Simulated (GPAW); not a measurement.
## BN in line between two W chains: current against bias, fitted and tested on a withheld row

System: BN in line between two W chains, 14 W, 1 B and 1 N in the cell. Cell as run: a = 9.000, b = 9.000, c = 34.125 Å, angles 90.0, 90.0, 90.0°, 16 atoms. From the study “BN in line between two W chains: transmission at several levels”.

Method: GPAW LCAO, PAW setups; Landauer transmission from Green's functions with principal layers (ASE), zero bias; GPAW LCAO, PAW setups; Landauer transmission from Green's functions with principal layers (ASE), zero bias (GPAW 26.7.0). Settings shared by all rows: DZP basis, PBE, grid spacing 0.18 Å, smearing width 0.1 eV, energies (-2, 2, 0.05) eV, broadening 0.0001 eV, 1×1×3 SCF mesh, 10 k-points along the leads, period 11.25 Å, temperature 200 K. The geometry was built from estimated bond lengths and not relaxed, so the numbers describe this model structure. The run had no spin polarisation, so a magnetic state, which chains and small molecules with open shells often have, wasn't tested. Spin-orbit coupling is left out, which matters for the heavy atoms here. The currents use the zero-bias T(E) throughout, which holds only while the bias is small against the distance to the nearest feature.

Current through one cell, from the zero-bias transmission. not self-consistent under bias; the bias window is split evenly.

Results; the value marked ? is withheld:

```
bias (V)  current (μA)
     0.1          11.5
     0.2          22.9
     0.5          56.9
       1         111.6
     1.5             ?
       2         212.7
```

Q: What current should the row at bias = 1.5 V hold? Fit a suitable law to the other rows.

**Law.** With a transmission fixed at zero bias and a window split evenly, the current is odd in the bias: the first term is the conductance and the next ones follow the change of the transmission across the window. In symbols, I = c1 V + c3 V³ + c5 V⁵, with current in μA.

**Fit.** Least squares on 5 rows gives c1 = 114.642, c3 = -3.3669 and c5 = 0.32348.

```csv
bias (V),computed,fit,computed − fit
0.1,11.5,11.46,0.04
0.2,22.9,22.90,0.00
0.5,56.9,56.91,-0.01
1,111.6,111.60,0.00
2,212.7,212.70,0.00
```

In this fit the linear term is a conductance of 1.48 G₀ (G₀ = 77.48 μS).

**Prediction.** At bias = 1.5 V the law predicts 163.06 μA. The computed value is 163.2 μA, 0.14 above the prediction (0.1 % of it). The row lies between fitted rows, so this is an interpolation. The miss is 7.9 times the rms residual of the fit, 0.02.

Run time: 4.9 min on 1 thread of Arm Neoverse V2, shared host (GPAW, transmission, PBE, LCAO, BW14N, 16 atoms, k-mesh 1×1×3, basis dzp, transverse mesh 1×1).

[Logs are printed without paths, hosts, clocks, repeated set-up lines and the standing remarks that a program may print on its own settings, such as how far it seeks lower states.]

[Hosts, paths, dates, database ids (printed as entryN), source tags and the programs' standing remarks are cut or masked in the printed files.]
